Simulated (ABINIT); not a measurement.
# GeH2 (P-3m1): zone-centre phonons

Aim: the zone-centre modes of GeH2 (P-3m1).

Method: DFT LDA, scalar-relativistic, plane waves, HGH norm-conserving pseudopotentials, in ABINIT 10.8.3.

The structure was built from a prototype and need not be the compound's stable phase.

## Step 1: The structure

The structure is trigonal, space group P-3m1 (No. 164). The conventional cell has a = 3.335 Å, b = 3.335 Å, c = 5.403 Å, α = 90.00°, β = 90.00°, γ = 120.00°. Nearest to Ge lie 6 H at 2.35 Å. H has 3 Ge at 2.35 Å nearest. Farther neighbours are not listed.

## Step 2: A first look

A first run with smearing and empty bands tells whether the crystal has a gap, which decides between fixed occupations and smearing later on.

Contents of probe.abi:

```
# ground state
tolvrs 1.0d-08
prtden 1
prtwf 1

# basis, mesh and filling
ecut 35.0
ixc 7
ngkpt 6 6 4
nshiftk 1
shiftk 0.0 0.0 0.0
istwfk *1
occopt 7
tsmear 0.005
nband 8
nstep 100
diemac 9.0
prtebands 0
prtgsr 0

# cell and atoms
acell 3*1.0 Angstrom
rprim 
    3.334997274 0.0 0.0
    -1.667498637 2.888192361 0.0
    0.0 0.0 5.4027
ntypat 2
znucl 32 1
natom 3
typat 1 2 2
xred 
    0.0 0.0 0.0
    1/3 2/3 0.25
    2/3 1/3 0.75
pp_dirpath "./pseudo"
pseudos "Ge.hgh, H.hgh"
```

Command:

```
$ OMP_NUM_THREADS=1 mpirun -n 4 abinit probe.abi > probe.log
```

Numbers of over 12 decimals in the logs are rounded to 6 here.

probe.abo, the main output file:

```text
[banners, grids, parts of the stress and lines that vanish by symmetry left out]
- input  file    -> probe.abi
- output file    -> probe.abo
- root for input  files -> probei
[...]
Symmetries : space group P-3 m 1 (#164); Bravais hP (primitive hexag.)
[...]
mpw =        3532          nfft =       77760          nkpt =          24
[...]
== DATASET  1 ==================================================================
[...]
cutoff_energies: {ecut:  35.0, pawecutdg:  -1.0, }
[...]
Exchange-correlation functional for the present dataset will be:
  LDA: Perdew-Wang 92 LSD fit to Ceperley-Alder data - ixc=7
[...]
ETOT  1  -5.019741    -5.020E+00 1.890E-02 6.628E+01
 ETOT  2  -5.029896    -1.015E-02 6.566E-04 1.492E+01
 ETOT  3  -5.031077    -1.181E-03 1.036E-04 4.090E-01
 ETOT  4  -5.031122    -4.421E-05 4.383E-05 1.893E-01
 ETOT  5  -5.031132    -1.065E-05 2.613E-06 2.601E-04
 ETOT  6  -5.031132    -3.213E-08 6.007E-06 2.735E-05
 ETOT  7  -5.031132    -1.987E-09 3.879E-07 2.119E-07
 ETOT  8  -5.031132    -2.548E-11 1.131E-06 3.982E-09
 At SCF step    8       vres2   =  3.98E-09 < tolvrs=  1.00E-08 =>converged.
[...]
sigma(1 1)=  3.00811174E-04  sigma(3 2)=  0.00000000E+00
  sigma(2 2)=  3.00811174E-04  sigma(3 1)=  0.00000000E+00
  sigma(3 3)=  4.14040179E-04  sigma(2 1)=  0.00000000E+00
[...]
convergence: {deltae: -2.548E-11, res2:  3.982E-09, residm:  1.131E-06, diffor: null, }
etotal    :  -5.03113219E+00
[...]
sigma(1 1)=  3.00811174E-04  sigma(3 2)=  0.00000000E+00
  sigma(2 2)=  3.00811174E-04  sigma(3 1)=  0.00000000E+00
  sigma(3 3)=  4.14040179E-04  sigma(2 1)=  0.00000000E+00
[...]
- sigma(1 1)=  8.85017030E+00  sigma(3 2)=  0.00000000E+00
- sigma(2 2)=  8.85017029E+00  sigma(3 1)=  0.00000000E+00
- sigma(3 3)=  1.21814826E+01  sigma(2 1)=  0.00000000E+00
[...]
fcart     -0.0000000000E+00  6.5779851666E-29 -0.0000000000E+00
           strten      3.0081117421E-04  3.0081117413E-04  4.1404017861E-04
================================================================================

[key lines of the parts left out:]
pressure_GPa:  -9.9606E+00
```

Wall time 4.7 s (4 MPI ranks of Arm Neoverse V1, shared host); 19 s of CPU time.

Read from the output:

| Item | Value |
| --- | --- |
| volume per atom | 17.35 Å³ |
| pressure | -9.961 GPa |
| gap on the k-mesh | 0 eV |

No gap opens on this mesh, so smearing is kept; the printed pressure holds the stress of the finite basis too.

## Step 3: Rough relaxation

The typed start is rough, so a first relaxation with smearing and loose thresholds takes it towards rest cheaply.

Contents of prerelax.abi:

```
# relaxation
ionmov 2
optcell 2
dilatmx 1.15
chkdilatmx 0
ntime 40
tolmxf 3.0d-04
tolvrs 1.0d-10
prtwf 0
prtden 0
chksymtnons 0

# basis, mesh and filling
ecut 35.0
ecutsm 3.0
ixc 7
ngkpt 6 6 4
nshiftk 1
shiftk 0.0 0.0 0.0
istwfk *1
occopt 7
tsmear 0.005
nband 8
nstep 100
diemac 1000000.0
prtebands 0
prtgsr 0

# cell and atoms
acell 3*1.0 Angstrom
rprim 
    3.334997274 0.0 0.0
    -1.667498637 2.888192361 0.0
    0.0 0.0 5.4027
ntypat 2
znucl 32 1
natom 3
typat 1 2 2
xred 
    0.0 0.0 0.0
    1/3 2/3 0.25
    2/3 1/3 0.75
pp_dirpath "./pseudo"
pseudos "Ge.hgh, H.hgh"
```

Command:

```
$ OMP_NUM_THREADS=1 mpirun -n 4 abinit prerelax.abi > prerelax.log
```

prerelax.abo, the main output file:

```text
[banners, grids, parts of the stress and lines that vanish by symmetry left out]
- input  file    -> prerelax.abi
- output file    -> prerelax.abo
- root for input  files -> prerelaxi
[...]
Symmetries : space group P-3 m 1 (#164); Bravais hP (primitive hexag.)
[...]
mpw =        5360          nfft =      102400          nkpt =          24
[...]
== DATASET  1 ==================================================================
[...]
cutoff_energies: {ecut:  35.0, pawecutdg:  -1.0, }
[...]
Exchange-correlation functional for the present dataset will be:
  LDA: Perdew-Wang 92 LSD fit to Ceperley-Alder data - ixc=7
[...]
ETOT  1  -5.019687    -5.020E+00 1.315E-02 8.700E+01
 ETOT  2  -5.030235    -1.055E-02 1.315E-04 9.987E+00
 ETOT  3  -5.030848    -6.128E-04 5.545E-05 4.713E-01
 ETOT  4  -5.030881    -3.291E-05 2.091E-05 2.800E-01
 ETOT  5  -5.030890    -9.728E-06 9.185E-06 2.608E-03
[...]
ETOT  5  -5.082987    -1.383E-12 8.045E-10 7.195E-11
 At SCF step    5       vres2   =  7.20E-11 < tolvrs=  1.00E-10 =>converged.
[...]
sigma(1 1)= -7.97977558E-07  sigma(3 2)=  0.00000000E+00
  sigma(2 2)= -7.97977695E-07  sigma(3 1)=  0.00000000E+00
  sigma(3 3)=  8.86925700E-08  sigma(2 1)=  0.00000000E+00
[...]
convergence: {deltae: -1.383E-12, res2:  7.195E-11, residm:  8.045E-10, diffor: null, }
etotal    :  -5.08298731E+00
[...]
At Broyd/MD step  21, gradients are converged :
[...]
sigma(1 1)= -7.97977558E-07  sigma(3 2)=  0.00000000E+00
  sigma(2 2)= -7.97977695E-07  sigma(3 1)=  0.00000000E+00
  sigma(3 3)=  8.86925700E-08  sigma(2 1)=  0.00000000E+00
[...]
- sigma(1 1)= -2.34773103E-02  sigma(3 2)=  0.00000000E+00
- sigma(2 2)= -2.34773143E-02  sigma(3 1)=  0.00000000E+00
- sigma(3 3)=  2.60942550E-03  sigma(2 1)=  0.00000000E+00
[...]
fcart     -0.0000000000E+00 -0.0000000000E+00 -0.0000000000E+00
           strten     -7.9797755760E-07 -7.9797769518E-07  8.8692570006E-08
================================================================================

[key lines of the parts left out:]
pressure_GPa:   1.4782E-02
Total energy (etotal) [Ha]= -5.08298731203114E+00
```

Run time: 1.8 min. Hardware: 4 MPI ranks; 7 min of CPU time.

Step by step:

```
step  energy less that of the first step (eV)  largest force (eV/Å)  volume (Å³)
   1                                   0.0000                1.1498        52.04
   2                                  -0.1212                1.1461        50.52
   3                                  22.7541               10.4625         8.37
   4                                  -0.5649                1.0191        45.16
   5                                  -0.8551                0.9411        41.39
   6                                  -0.8478                0.9830        25.90
   7                                  -1.2289                0.1718        33.66
   8                                  -1.2474                0.0665        32.93
   9                                  -1.2941                0.1838        31.40
  10                                  -1.3334                0.3238        30.59
  11                                  -1.3673                0.3545        29.74
  12                                  -1.3708                0.3153        29.85
  13                                  -1.3734                0.2807        29.99
  14                                  -1.3761                0.2574        30.21
  15                                  -1.3786                0.0728        31.35
  16                                  -1.3876                0.1322        30.73
  17                                  -1.4072                0.1671        29.06
  18                                  -1.4147                0.1045        28.10
  19                                  -1.4173                0.0252        28.08
  20                                  -1.4176                0.0005        28.22
  21                                  -1.4176                0.0002        28.23
```

```
     cell as run  before  after   change
           a (Å)   3.335  3.131   -6.1 %
           b (Å)   3.335  3.131   -6.1 %
           c (Å)   5.403  3.325  -38.5 %
volume (Å³/atom)   17.35   9.41  -45.8 %
```

The atoms that moved most (Å, as changes of fractional coordinates times the final cell):

```
atom     dx     dy      dz  length
  H2  0.000  0.000  -0.053   0.053
  H3  0.000  0.000   0.053   0.053
```

Final coordinates:

```xyz
3
Lattice="3.1313 0.0000 0.0000 -1.5656 2.7118 0.0000 0.0000 0.0000 3.3246" Properties=species:S:1:pos:R:3 pbc="T T T"
Ge    0.0000    0.0000    0.0000
H     0.0000    1.8078    0.7783
H     1.5656    0.9039    2.5463
```

Numbers from this step:

| Property | Result |
| --- | --- |
| volume per atom | 9.410 Å³ |
| pressure | 0.01478 GPa |

The volume changes by -45.8 % in this run and stands -45.8 % from the first cell.

## Step 4: Rough relaxation

The cell changed much, so the rough relaxation is repeated on a basis made for the new cell.

Changes to prerelax.abi since step 3:

```diff
@@ -16,3 +16,3 @@
 ixc 7
-ngkpt 6 6 4
+ngkpt 6 6 6
 nshiftk 1
@@ -31,5 +31,5 @@
 rprim 
-    3.334997274 0.0 0.0
-    -1.667498637 2.888192361 0.0
-    0.0 0.0 5.4027
+    3.131278213 0.0 0.0
+    -1.565639106 2.711766479 0.0
+    0.0 0.0 3.324579759
 ntypat 2
@@ -40,4 +40,4 @@
     0.0 0.0 0.0
-    1/3 2/3 0.25
-    2/3 1/3 0.75
+    1/3 2/3 0.2340919419
+    2/3 1/3 0.7659080581
 pp_dirpath "./pseudo"
```

prerelax.abo, the main output file:

```text
[banners, grids, parts of the stress and lines that vanish by symmetry left out]
- input  file    -> prerelax.abi
- output file    -> prerelax.abo
- root for input  files -> prerelaxi
[...]
Symmetries : space group P-3 m 1 (#164); Bravais hP (primitive hexag.)
[...]
mpw =        2895          nfft =       64000          nkpt =          34
[...]
== DATASET  1 ==================================================================
[...]
cutoff_energies: {ecut:  35.0, pawecutdg:  -1.0, }
[...]
Exchange-correlation functional for the present dataset will be:
  LDA: Perdew-Wang 92 LSD fit to Ceperley-Alder data - ixc=7
[...]
ETOT  1  -5.077004    -5.077E+00 7.392E-02 2.844E+01
 ETOT  2  -5.086089    -9.085E-03 1.144E-03 5.994E-01
 ETOT  3  -5.086157    -6.813E-05 3.102E-04 1.583E-02
 ETOT  4  -5.086159    -1.896E-06 3.136E-04 6.767E-04
 ETOT  5  -5.086159    -4.132E-08 4.237E-05 1.850E-06
[...]
ETOT  5  -5.086429    -2.283E-13 4.488E-14 2.645E-11
 At SCF step    5       vres2   =  2.64E-11 < tolvrs=  1.00E-10 =>converged.
[...]
sigma(1 1)=  2.78527130E-06  sigma(3 2)=  0.00000000E+00
  sigma(2 2)=  2.78527109E-06  sigma(3 1)=  0.00000000E+00
  sigma(3 3)= -2.26943399E-08  sigma(2 1)= -2.41203233E-13
[...]
convergence: {deltae: -2.283E-13, res2:  2.645E-11, residm:  4.488E-14, diffor: null, }
etotal    :  -5.08642873E+00
[...]
At Broyd/MD step   9, gradients are converged :
[...]
sigma(1 1)=  2.78527130E-06  sigma(3 2)=  0.00000000E+00
  sigma(2 2)=  2.78527109E-06  sigma(3 1)=  0.00000000E+00
  sigma(3 3)= -2.26943399E-08  sigma(2 1)= -2.41203233E-13
[...]
- sigma(1 1)=  8.19455109E-02  sigma(3 2)=  0.00000000E+00
- sigma(2 2)=  8.19455045E-02  sigma(3 1)=  0.00000000E+00
- sigma(3 3)= -6.67690531E-04  sigma(2 1)= -7.09644411E-09
[...]
fcart     -0.0000000000E+00 -5.5948088143E-28 -0.0000000000E+00
           strten      2.7852713043E-06  2.7852710870E-06 -2.2694339873E-08
================================================================================

[key lines of the parts left out:]
pressure_GPa:  -5.4408E-02
Total energy (etotal) [Ha]= -5.08642873127190E+00
```

Run time: 35 s. Hardware: 4 MPI ranks; 2.3 min of CPU time.

The steps of the relaxation:

```
step  energy less that of the first step (eV)  largest force (eV/Å)  volume (Å³)
   1                                   0.0000                0.0049        28.23
   2                                  -0.0008                0.0004        28.14
   3                                  -0.0047                0.0482        27.32
   4                                  -0.0053                0.0468        27.29
   5                                  -0.0071                0.0278        27.24
   6                                  -0.0071                0.0260        27.24
   7                                  -0.0072                0.0145        27.24
   8                                  -0.0073                0.0047        27.22
   9                                  -0.0073                0.0012        27.19
```

```
conventional cell, symmetrised  before  after  change
                         a (Å)   3.131  3.137  +0.2 %
                         b (Å)   3.131  3.137  +0.2 %
                         c (Å)   3.325  3.191  -4.0 %
              volume (Å³/atom)    9.41   9.06  -3.7 %
```

The atoms that moved most (Å, as changes of fractional coordinates times the final cell):

```
atom     dx     dy      dz  length
  H2  0.000  0.000   0.011   0.011
  H3  0.000  0.000  -0.011   0.011
```

The relaxed structure:

```cif
data_structure
_symmetry_space_group_name_H-M 'P 1'
_symmetry_Int_Tables_number 1
_cell_length_a 3.1368
_cell_length_b 3.1368
_cell_length_c 3.1910
_cell_angle_alpha 90.000
_cell_angle_beta 90.000
_cell_angle_gamma 120.000
_cell_volume 27.19
loop_
_atom_site_label
_atom_site_type_symbol
_atom_site_fract_x
_atom_site_fract_y
_atom_site_fract_z
_atom_site_occupancy
Ge1 Ge 0.00000 0.00000 0.00000 1
H2 H 0.33333 0.66667 0.23759 1
H3 H 0.66667 0.33333 0.76241 1
```

Numbers from this step:

```yaml
volume_per_atom: 9.064 Å³
pressure: -0.05441 GPa
```

The volume changes by -3.7 % in this run and stands -47.7 % from the first cell.

(Part 1 of 4 ends here.)

[Host names and launcher messages were left out of these logs when they were recorded.]

[Logs are printed without paths, hosts, clocks, repeated set-up lines and the standing remarks that a program may print on its own settings, such as how far it seeks lower states.]

[Hosts, paths, dates, database ids (printed as entryN), source tags and the programs' standing remarks are cut or masked in the printed files.]
